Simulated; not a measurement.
## Ionisation potential and electron affinity of Ge5F2 (fluorine-terminated (110) film, 5 layers)

Wanted: ionisation potential and electron affinity of Ge5F2 (fluorine-terminated (110) film, 5 layers) from density functionals and G0W0.

Method: density functionals and G0W0, plane waves, PAW, Coulomb interaction cut off across the vacuum.

## Step 1: Set-up

The cell holds 14 atoms: 10 Ge and 4 F. Its edges and angles: a = 4.001 Å, b = 5.658 Å, c = 44.800 Å, α = 90.0°, β = 90.0°, γ = 90.0°. It derives from Ge. Vacuum lies along c.

The structure was relaxed with PBEsol (ions only). The runs that relaxed it are not among those shown. The Coulomb interaction is cut off across the vacuum.

## Step 2: PBEsol, 6×4×1 mesh

The cheap functional maps the bands first; the places of the edges decide which points the dearer methods must see.

This step: DFT, PBEsol, plane waves, PAW; PAW set soft_1.

Input file input.yaml:

```yaml
crystal:
  lattice:
    - [4.000810168, 0.0, 0.0]
    - [0.0, 5.658, 0.0]
    - [0.0, 0.0, 44.8]
  atoms:
    - { symbol: Ge, position: [0.0, 0.0034739222, 0.4107775823] }
    - { symbol: Ge, position: [0.0, 0.7500228169, 0.4553454924] }
    - { symbol: Ge, position: [0.5, 0.4999771831, 0.4553454924] }
    - { symbol: Ge, position: [0.5, 0.2465260778, 0.4107775823] }
    - { symbol: Ge, position: [0.0, 0.0002228646, 0.5] }
    - { symbol: Ge, position: [0.0, 0.7500228169, 0.5446545076] }
    - { symbol: Ge, position: [0.5, 0.4999771831, 0.5446545076] }
    - { symbol: Ge, position: [0.5, 0.2497771354, 0.5] }
    - { symbol: Ge, position: [0.0, 0.0034739222, 0.5892224177] }
    - { symbol: Ge, position: [0.5, 0.2465260778, 0.5892224177] }
    - { symbol: F, position: [0.0, 0.8185065345, 0.3796490739] }
    - { symbol: F, position: [0.5, 0.4314934655, 0.3796490739] }
    - { symbol: F, position: [0.0, 0.8185065345, 0.6203509261] }
    - { symbol: F, position: [0.5, 0.4314934655, 0.6203509261] }
  periodic: [true, true, false]
kpoints:
  mp_grid: { grid: [6, 4, 1] }
  band_path:
    path: [[0, 0, 0], [0.5, 0, 0], [0.5, 0.5, 0], [0, 0.5, 0], [0, 0, 0]]
    npoints: 10
hamiltonian:
  xc: pbesol
  pseudopotentials: { kind: paw, paw: { folder: soft_1 }, xc_functional: pbe }
scf:
  occupations: { method: fermi_dirac, width: 0.02 }
  n_extra_bands: 8
output:
  eigenvalues: true
  forces: true
  stress: true
  write_density: true
  write_potential: true
  elf: true
  volumetric_format: npy
```

Command:

```
dft run input.yaml --threads 3 --pin off --max-ram 92160MiB --backend cuda --events-out ev --progress --plain --runs-dir out --devices 1 --max-vram 13GiB
```

Numbers of over 12 decimals in the logs are rounded to 6 here.

What it wrote:

```text
scf.n_extra_bands = 8 over 84 filled bands (N_el = 168.0): the run solves 92 bands
GPUs: using 1 of 1 available (devices: 1).
Engine: dft, x86_64-unknown-linux-gnu
Pseudopotentials: kind: paw
Pseudopotential: Ge, paw, valence charge 14, recommended cutoff 420 eV (normal), soft_1/Ge.paw
Pseudopotential: F, paw, valence charge 7, recommended cutoff 420 eV (normal), soft_1/F.paw
Functional definition: PBEsol
  exchange = pbesol_x
  correlation = pbesol_c
device memory: the entry about to start is reckoned to put 8.0 GiB on a device that reports 21.6 GiB free (of which the cap on the GPU budget leaves the run 13.0 GiB)
GPU FFT provider: cuFFT
GPU libraries: cuBLAS 13.8.2, cuFFT 12.4.0, cuSOLVER 12.3.4
Crystal: 14 atoms, lattice volume = 1014.119 Å³
Basis set: ecut = 420 eV, 19939 PW (Γ), exchange–correlation on 54×80×600 points (8 copies of the dense FFT grid, shifted against one another)
Bands: 92, of which v1, the nominal top of the filled ones, is band 84 counted from 1 (83 counted from 0)
Symmetry: 8 space group operations
Space group: Pmma (ITA 51), of the structure as read, at distance tolerance 1.0e-4 Å
k-points: 12 of 24
Non-local potential: Ge, projectors of the file, l = 0: 2, l = 1: 2, l = 2: 3, l = 3: 1
Non-local potential: F, projectors of the file, l = 0: 2, l = 1: 2, l = 2: 1
PAW form: soft (Blöchl's): semilocal exchange-correlation on the pseudo side does not see the compensation charge
PAW frozen core: Ge, regenerated for the run's functional, and the local potential with it (the file was generated under x = pbe(κ = 0.804, μ = 0.219515), c = pbe(β = 0.066725))
PAW frozen core: F, regenerated for the run's functional, and the local potential with it (the file was generated under x = pbe(κ = 0.804, μ = 0.219515), c = pbe(β = 0.066725))
PAW one-centre angular grid: Ge, 590 points (default); XC on 64 Gauss nodes
PAW one-centre angular grid: F, 110 points (default); XC on 64 Gauss nodes
Initial density: superposition of atomic densities (neutral atoms: chi_scale 0, normalization atom)
Initial wavefunctions: pseudopotential atomic-orbital guess
GPU buffer pool allocated for 324000 grid points (all kernels)
GPU transforms: local potential and band sums: pruned to the plane-wave sphere, on 27×40×300
Functional: x = pbesol(κ = 0.804, μ = 0.123457), c = pbesol(β = 0.046)
SCF iter   1: F=—  HF=-45739.093659 eV  |F-HF|=—  |Δ(HF+E_count)|=         —  Δρ=3.46e-2  dr2=1.20e1  ethr=3.10e-3  ⟨swp⟩=8.8  Hψ=5592  notcnv=0
preconditioner: auto → Resta (q_TF=auto, 2.022 Å⁻¹)  ε∞=1.6  [insulator: Δε(μ)=0.408 eV  Ē_g=20.165 eV  σ=0.020 eV  W_gap=1.00  n_scr=152 (ndim 8)  ℏωp=15.1 eV  f_vac=0.710  D(μ)=0.00/eV (n_scr^D=0)  ε∞_Penn≈1.6  vacuum switching on, ρ_ref=2.9e-2 e/Å³]
SCF iter   2: F=—  HF=-45737.357396 eV  |F-HF|=—  |Δ(HF+E_count)|=    1.74e0  Δρ=2.83e-2  dr2=7.61e0  ethr=3.10e-3  ⟨swp⟩=4.8  Hψ=2107  notcnv=0  defer=29
SCF iter   3: F=—  HF=-45736.428942 eV  |F-HF|=—  |Δ(HF+E_count)|=   9.28e-1  Δρ=1.00e-2  dr2=1.85e0  ethr=3.10e-3  ⟨swp⟩=3.7  Hψ=2014  notcnv=0  defer=30
SCF iter   4: F=—  HF=-45736.216156 eV  |F-HF|=—  |Δ(HF+E_count)|=   2.13e-1  Δρ=4.93e-3  dr2=3.81e-1  ethr=1.10e-3  ⟨swp⟩=3.8  Hψ=1754  notcnv=0  defer=32
SCF iter   5: F=—  HF=-45736.159799 eV  |F-HF|=—  |Δ(HF+E_count)|=   5.64e-2  Δρ=1.36e-3  dr2=2.64e-2  ethr=2.27e-4  ⟨swp⟩=3.6  Hψ=1806  notcnv=0  defer=29
SCF iter   6: F=—  HF=-45736.158009 eV  |F-HF|=—  |Δ(HF+E_count)|=   1.79e-3  Δρ=3.37e-4  dr2=9.87e-4  ethr=1.57e-5  ⟨swp⟩=3.2  Hψ=1731  notcnv=0  defer=29
SCF iter   7: F=—  HF=-45736.158294 eV  |F-HF|=—  |Δ(HF+E_count)|=   2.86e-4  Δρ=9.78e-5  dr2=1.21e-4  ethr=5.88e-7  ⟨swp⟩=3.0  Hψ=1767  notcnv=0  defer=29
SCF iter   8: F=—  HF=-45736.158118 eV  |F-HF|=—  |Δ(HF+E_count)|=   1.77e-4  Δρ=2.61e-5  dr2=9.21e-6  ethr=7.23e-8  ⟨swp⟩=3.4  Hψ=2044  notcnv=0  defer=29
SCF iter   9: F=—  HF=-45736.158646 eV  |F-HF|=—  |Δ(HF+E_count)|=   5.29e-4  Δρ=7.79e-6  dr2=7.02e-7  ethr=5.48e-9  ⟨swp⟩=3.7  Hψ=2267  notcnv=0  defer=29
SCF iter  10: F=-45736.158646 eV  HF=-45736.158646 eV  |F-HF|=9.09e-10  |Δ(HF+E_count)|=   7.33e-8  Δρ=2.35e-6  dr2=4.71e-8  ethr=5.95e-11  ⟨swp⟩=24.8  Hψ=13031  notcnv=0
SCF 1 converged in 10 iterations: F = -45736.158646 eV  dr2 = 4.71e-8
[...]
device memory: the entry about to start is reckoned to put 6.3 GiB on a device that reports 19.5 GiB free (of which the cap on the GPU budget leaves the run 13.0 GiB)
NSCF: frozen V_eff on 41 k-points
WARN: The output density's exchange-correlation potential varies sharply where the density is thin. Do not read a vacuum level from v_tot or v_xc, or from such a field of the output density. On a cell that repeats whose density bears no net charge and no dipole along the vacuum's axis use v_es (v_loc + v_h of the components); under efield.dipole_correction with no amplitude use v_es + v_field, which holds any externa [...]
SCF converged after 10 iterations
Free energy (F): -45736.158646 eV
Harris-Foulkes:  -45736.158646 eV  (|F-HF|=9.09e-10)
Internal energy: -45736.158646 eV  (E = F + TS)
E sigma→0 (E₀):  -45736.158646 eV
Entropy (-TS):   -0.000000 eV (-0.000 meV/atom)
Fermi energy:    -6.463955 eV
--- Per-component energies (eV) ---
  E_band       = -4109.176377
  E_kinetic    = 1713.457219
  E_local      = -844881.582869  (includes V_loc(G=0)·N_el)
  E_nonlocal   = 2549.684772
  E_hartree    = 420381.612567
  E_xc         = -1010.223522
  E_vxc        = -1037.702087  (∫ρ·V_xc dr)
  E_paw        = -20521.392199  (= ΣΔE_a)
  E_vpaw       = -3216.246448  (= ΣTr[D̂ρ^β])
  E_aug_tail   = 0.002979  (compensation charges beyond the density's cutoff)
  E_ewald      = 396022.933258
  E_core_change = 9.349148  (= ΣΔE_core)
  E_smearing   = -0.000000  (= −TS)
  E_closure    = 0.000000  (closes the sum)
  Σ components = -45736.158646   (vs F -45736.158646, Δ=0.00e0)
--- Forces (eV/Å), atoms counted from 1 ---
  atom   1  Ge    -0.00000000    -0.00027375    -0.00063455
  atom   2  Ge    -0.00000000    -0.00010204    -0.00114519
  atom   3  Ge     0.00000000     0.00010204    -0.00114519
  atom   4  Ge     0.00000000     0.00027375    -0.00063455
  atom   5  Ge    -0.00000000     0.00057942    -0.00000000
  atom   6  Ge    -0.00000000    -0.00010204     0.00114519
  atom   7  Ge     0.00000000     0.00010204     0.00114519
  atom   8  Ge     0.00000000    -0.00057942     0.00000000
  atom   9  Ge    -0.00000000    -0.00027375     0.00063455
  atom  10  Ge     0.00000000     0.00027375     0.00063455
  atom  11  F     -0.00000000    -0.00218949     0.00256531
  atom  12  F      0.00000000     0.00218949     0.00256531
  atom  13  F     -0.00000000    -0.00218949    -0.00256531
  atom  14  F      0.00000000     0.00218949    -0.00256531
  max |Σ_I F_I| component: 1.73e-18 eV/Å
--- 2D stress c σ (N/m, compression-positive) ---
        2.777052      -0.000000       0.000000
       -0.000000       0.884283       0.000000
        0.000000       0.000000       0.000000
  P = ½ c Tr σ = 1.8307 N/m
--- Band table (eV; the first three rows and the last of 12) ---
  k-point 0: bands = [... 80 lower, -7.7966, -7.7700, -7.0626, -6.7446, -6.1792, -5.8203, -5.2709, -4.9130, ... 4 higher]
  k-point 1: bands = [... 80 lower, -7.7900, -7.7736, -7.3685, -7.3203, -6.1257, -5.7391, -5.5445, -5.1533, ... 4 higher]
  k-point 2: bands = [... 80 lower, -8.2163, -8.1251, -7.6897, -7.5919, -6.1278, -6.0956, -5.4721, -5.2247, ... 4 higher]
  k-point 11: bands = [... 80 lower, -8.4133, -8.4133, -8.3761, -8.3761, -5.7724, -5.7724, -4.0899, -4.0899, ... 4 higher]
```

The job ended after 12 s (1 × NVIDIA H100 80GB HBM3 (shared by 6 runs) with 3 threads of AMD EPYC 7R13 (Zen 3), shared host; peak memory 1.6 GiB).

Numbers from this step:

| Quantity | Value |
| --- | --- |
| filled bands | 84 |
| gap | 0.5503 eV |
| valence top at | Γ |
| conduction bottom at | k = (0.000, 0.100, 0.000) |
| least direct gap | 0.5655 eV |
| cell height | 44.8 Å |
| thickness between outer atoms | 10.78 Å |
| ionisation potential (top face) | 6.745 eV |
| electron affinity (top face) | 6.194 eV |

The gap is indirect, with the least direct gap 0.015 eV higher.

The planar mean of the electrostatic potential energy oscillates, so the rows of the table below give means over windows of 1.94 Å about each position, cut where the curve ends. Its maxima inside the range that stand out by 2 % of the span (Å: eV): -4.9: -7.28, -3.0: -7.28, -1.0: -7.20, 1.0: -7.20, 3.0: -7.28, 4.9: -7.28. Its minima: -5.2: -7.63, -3.9: -11.3, -1.9: -11.5, 0.0: -11.5, 1.9: -11.5, 3.9: -11.3, 5.2: -7.63.

Table of planar mean of the electrostatic potential energy by height above the sheet's middle; means over each step:

```csv
height above the sheet's middle (Å),planar mean of the electrostatic potential energy (eV)
-9.33,-6.2e-5
-7.39,-0.0306
-5.46,-5.31
-3.52,-9.68
-1.58,-9.77
0.36,-9.75
2.30,-9.85
4.24,-9.53
6.18,-2.40
8.12,-0.00184
10.06,-3.6e-5
```

## Step 3: HSE06, 6×4×1 mesh

HSE06 mixes in a quarter of exact exchange at short range. Exchange couples all pairs of k points, which makes a full band path dear, so levels are read on the mesh and at chosen points.

This step: DFT, HSE06, plane waves, PAW; PAW set soft_1.

input.yaml: that of step 2 with these lines changed.

```diff
@@ -24,9 +24,14 @@
   band_path:
-    path: [[0, 0, 0], [0.5, 0, 0], [0.5, 0.5, 0], [0, 0.5, 0], [0, 0, 0]]
-    npoints: 10
+    path:
+      - [0.0, 0.0, 0.0]
+      - [0.5, 0.0, 0.0]
+      - [0.5, 0.5, 0.0]
+      - [0.0, 0.5, 0.0]
+      - [0.0, 0.1, 0.0]
+    npoints: 1
 hamiltonian:
-  xc: pbesol
-  pseudopotentials: { kind: paw, paw: { folder: soft_1 }, xc_functional: pbe }
+  xc: hse06
+  pseudopotentials: { kind: paw, paw: { folder: soft_1 } }
 scf:
-  occupations: { method: fermi_dirac, width: 0.02 }
+  occupations: { method: fixed }
   n_extra_bands: 8
@@ -34,7 +39 @@
   eigenvalues: true
-  forces: true
-  stress: true
-  write_density: true
-  write_potential: true
-  elf: true
-  volumetric_format: npy
```

What it wrote:

```text
[...]
GPUs: using 1 of 1 available (devices: 1).
[...]
davidson cushion auto → on  (no smearing: the cushion is to keep the highest requested band from converging to the state above it; pin scf.eigensolver.cushion to override)
[...]
GPU FFT provider: cuFFT
GPU libraries: cuBLAS 13.8.2, cuFFT 12.4.0, cuSOLVER 12.3.4
Crystal: 14 atoms, lattice volume = 1014.119 Å³
Basis set: ecut = 420 eV, 19939 PW (Γ)
Bands: 92, of which v1, the nominal top of the filled ones, is band 84 counted from 1 (83 counted from 0)
[... 1 set-up line left out ...]
[...]
k-points: 12 of 24
[...]
GPU buffer pool allocated for 324000 grid points (all kernels)
[...]
iter 1 solved again at ethr=8.59e-3 eV; its pass at ethr=1.00e-1 eV (dr2=1.44e1 eV) is discarded
[...]
NSCF: frozen V_eff on 5 k-points
hybrid SCF converged: 2 outer / 12 inner (+9 warm-up), last move |dexx| = 1.16e-5 eV, tail = 4.41e-7 eV
Stability not checked: this state was not tested for a lower state beside it, because the functional holds exact exchange (a hybrid, or Hartree-Fock), whose exchange loop this test does not read (fock_operator; see scf.lower_state_search)
Free energy (F): -46190.580117 eV
Frozen-core exchange: fock
[...]
Internal energy: -46190.580117 eV  (E = F + TS)
E sigma→0 (E₀):  -46190.580117 eV
Fermi energy:    -7.329250 eV
[...]
--- Band table (eV; the first three rows and the last of 12) ---
  k-point 0: bands = [... 80 lower, -8.4940, -8.3485, -7.7113, -7.3292, -5.8612, -5.7622, -5.1613, -4.8184, ... 4 higher]
  k-point 1: bands = [... 80 lower, -8.4893, -8.4195, -8.0211, -8.0028, -5.9845, -5.5685, -5.4588, -5.0210, ... 4 higher]
  k-point 2: bands = [... 80 lower, -8.8999, -8.8108, -8.4571, -8.3446, -6.0271, -5.9486, -5.3790, -5.1112, ... 4 higher]
  k-point 11: bands = [... 80 lower, -9.2057, -9.2057, -9.0836, -9.0836, -5.6250, -5.6250, -3.8368, -3.8368, ... 4 higher]
  the weakly bound empty levels are not read free of the cell's end (exact_exchange)
```

It took 3.4 min on 1 × NVIDIA H100 80GB HBM3 (shared by 6 runs) with 3 threads; peak memory 3.9 GiB.

This step gave:

```
gap                             : 1.302 eV
valence top at                  : Γ
conduction bottom at            : Y
least direct gap                : 1.468 eV
cell height                     : 44.8 Å
thickness between outer atoms   : 10.78 Å
ionisation potential (top face) : 7.329 eV
electron affinity (top face)    : 6.027 eV
exact-exchange fraction         : 0.25
```

The gap stands +0.75 eV against PBEsol, and the conduction bottom moves to (0.000, 0.500, 0.000).

## Step 4: G0W0@PBEsol, 688 bands, 4×4×1 mesh

Now the one-shot GW correction: screening in the RPA, then the self-energy of the levels asked for. This step takes PAW set soft_1 files.

This step: G0W0 on PBEsol, plane waves, PAW; PAW set soft_1.

input.yaml: that of step 3 with these lines changed.

```diff
@@ -22,18 +22,13 @@
 kpoints:
-  mp_grid: { grid: [6, 4, 1] }
-  band_path:
-    path:
-      - [0.0, 0.0, 0.0]
-      - [0.5, 0.0, 0.0]
-      - [0.5, 0.5, 0.0]
-      - [0.0, 0.5, 0.0]
-      - [0.0, 0.1, 0.0]
-    npoints: 1
+  mp_grid: { grid: [4, 4, 1] }
 hamiltonian:
-  xc: hse06
-  pseudopotentials: { kind: paw, paw: { folder: soft_1 } }
+  xc: pbesol
+  pseudopotentials: { kind: paw, paw: { folder: soft_1 }, xc_functional: pbe }
 scf:
   occupations: { method: fixed }
-  n_extra_bands: 8
-output:
-  eigenvalues: true
+gw:
+  n_empty_bands: 604
+  ecut_chi: 41
+  qp_bands: [v4, c4]
+  qp_kpoints: band_edges
+  screening: { model: contour_deformation }
```

What it wrote:

```text
GPUs: using 1 of 1 available (devices: 1).
[...]
GPU FFT provider: cuFFT
GPU libraries: cuBLAS 13.8.2, cuFFT 12.4.0, cuSOLVER 12.3.4
Crystal: 14 atoms, lattice volume = 1014.119 Å³
Basis set: ecut = 420 eV, 19939 PW (Γ)
Bands: 101, of which v1, the nominal top of the filled ones, is band 84 counted from 1 (83 counted from 0)
[... 1 set-up line left out ...]
[...]
k-points: 9 of 16
[...]
8    84     -8.3633   -15.9896     1.7302   -14.2106  0.6797    -8.4123    -8.4121  root
     8    85     -5.7586   -11.1351    -3.1555   -14.7713  0.6950    -5.2084    -5.2779  root ?
     8    86     -5.7586   -11.1351    -3.1555   -14.7713  0.6950    -5.2084    -5.2779  root ?
     8    87     -4.0785    -9.8311    -3.9036   -14.2450  0.6785    -3.4727    -3.5683  root ?
     8    88     -4.0785    -9.8311    -3.9036   -14.2450  0.6785    -3.4727    -3.5683  root ?
[key lines of the parts left out:]
SCF converged after 10 iterations
Free energy (F): -45735.950281 eV
Fermi energy:    -6.727711 eV
```

It took 82 s on 1 × NVIDIA H100 80GB HBM3 (shared by 6 runs) with 3 threads; peak memory 4.1 GiB; 2.3 min of CPU time.

Numbers from this step:

```yaml
bands_summed: 688
plane_waves_in_the_screening_matrix: 571
g0w0_gap_on_the_mesh: 1.002 eV
k_of_the_valence_top: 0, 0, 0
k_of_the_conduction_bottom: 0, 0.25, 0
starting_gap_on_the_mesh: 0.5609 eV
least_direct_g0w0_gap_on_the_computed_points: 1.174 eV
```

The gap on the mesh goes from 0.56 eV to 1.00 eV, a correction of +0.44 eV, though a band edge has moved to another state.

## Step 5: G0W0@PBEsol, 1579 bands, 4×4×1 mesh

Bands and screening cutoff are moved together, since each hides the error of the other.

input.yaml: that of step 4 with these lines changed.

```diff
@@ -28,5 +28,6 @@
   occupations: { method: fixed }
+  convergence: { dr2_threshold: 1.0e-10 }
 gw:
-  n_empty_bands: 604
-  ecut_chi: 41
+  n_empty_bands: 1495
+  ecut_chi: 75.0
   qp_bands: [v4, c4]
```

What it wrote:

```text
GPUs: using 1 of 1 available (devices: 1).
[...]
GPU FFT provider: cuFFT
GPU libraries: cuBLAS 13.8.2, cuFFT 12.4.0, cuSOLVER 12.3.4
Crystal: 14 atoms, lattice volume = 1014.119 Å³
Basis set: ecut = 420 eV, 19939 PW (Γ)
Bands: 101, of which v1, the nominal top of the filled ones, is band 84 counted from 1 (83 counted from 0)
[... 1 set-up line left out ...]
[...]
k-points: 9 of 16
[...]
6    88     -5.2658    -7.9672    -3.6491   -11.7843  0.6953    -5.0941    -5.0978  root *
[...]
8    85     -5.7586   -11.1351    -3.3041   -14.7713  0.6916    -5.4065    -5.4265  root
     8    86     -5.7586   -11.1351    -3.3041   -14.7713  0.6916    -5.4065    -5.4265  root
     8    87     -4.0785    -9.8311    -4.0308   -14.2450  0.6758    -3.6640    -3.6955  root
     8    88     -4.0785    -9.8311    -4.0308   -14.2450  0.6758    -3.6640    -3.6955  root
[key lines of the parts left out:]
SCF converged after 13 iterations
Free energy (F): -45735.950281 eV
Fermi energy:    -6.727724 eV
```

Run time: 3 min. Hardware: 1 × NVIDIA H100 80GB HBM3 (shared by 6 runs) with 3 threads; peak memory 9.7 GiB.

This step gave:

```yaml
bands_summed: 1579
plane_waves_in_the_screening_matrix: 1437
g0w0_gap_on_the_mesh: 1.140 eV
k_of_the_valence_top: 0, 0, 0
k_of_the_conduction_bottom: 0, -0.5, 0
starting_gap_on_the_mesh: 0.5609 eV
least_direct_g0w0_gap_on_the_computed_points: 1.332 eV
```

Against the run with 4×4×1 mesh, 604 empty bands, screening to 41 eV, PAW set soft_1 files, the gap moves by +0.14 eV.

## Step 6: Edges on one scale

Energies in eV below the vacuum level of the top face. Times are wall times on 1 × NVIDIA H100 80GB HBM3 (shared by 6 runs) with 3 threads of AMD EPYC 7R13 (Zen 3), shared host, good to a factor of about two.

```csv
level,mesh,ionisation potential,electron affinity,difference,time
PBEsol,6×4×1,6.74,6.19,0.55,12 s
HSE06,6×4×1,7.33,6.03,1.30,3.4 min
"G0W0@PBEsol, 688 bands",4×4×1,6.69,5.69,1.00,82 s
"G0W0@PBEsol, 1579 bands",4×4×1,6.98,5.84,1.14,3 min
```

## Step 7: What came out

```yaml
pbesol: IP 6.74 eV, EA 6.19 eV
hse06: IP 7.33 eV, EA 6.03 eV
g0w0_pbesol_1579_bands_short_of_the_band_limit: IP 6.98 eV, EA 5.84 eV
estimated_g0w0_limit: IP 7.21 eV, EA 5.96 eV
known_limits: not at the basis limit; coarse mesh for a sheet; no spin-orbit coupling
```

What this shows: From 688 to 1579 bands the ionisation potential grows by +0.29 eV while the gap changes by +0.14 eV. A line in one over the bands estimates limits of 7.21 eV and 5.96 eV. Absolute G0W0 levels, the valence edge above all, usually converge more slowly with bands than the gap, and all values hold for this one mesh. In a film the band edges may be surface states, so its gap need not approach the bulk's. At these cutoffs the gaps of films stand short of the band limit, often by tenths of an eV, while the trend with thickness is less touched. The mesh in the plane is coarse for a sheet; gap and any exciton binding can still move on denser ones. The many-body steps are scalar-relativistic: spin-orbit coupling is not in them.

[Paths, hosts, dates, memory and timing lines, banners, echoed tables and standing remarks are left out of the program output.]

[Logs are printed without paths, hosts, clocks, repeated set-up lines and the standing remarks that a program may print on its own settings, such as how far it seeks lower states.]

[Runs of the session that timed out or met a known fault of the program may be left out.]

[Cells called generated may have been cut or substituted from an entry of the Crystallography Open Database or the Materials Project.]

[Hosts, paths, dates, database ids (printed as entryN), source tags and the programs' standing remarks are cut or masked in the printed files.]
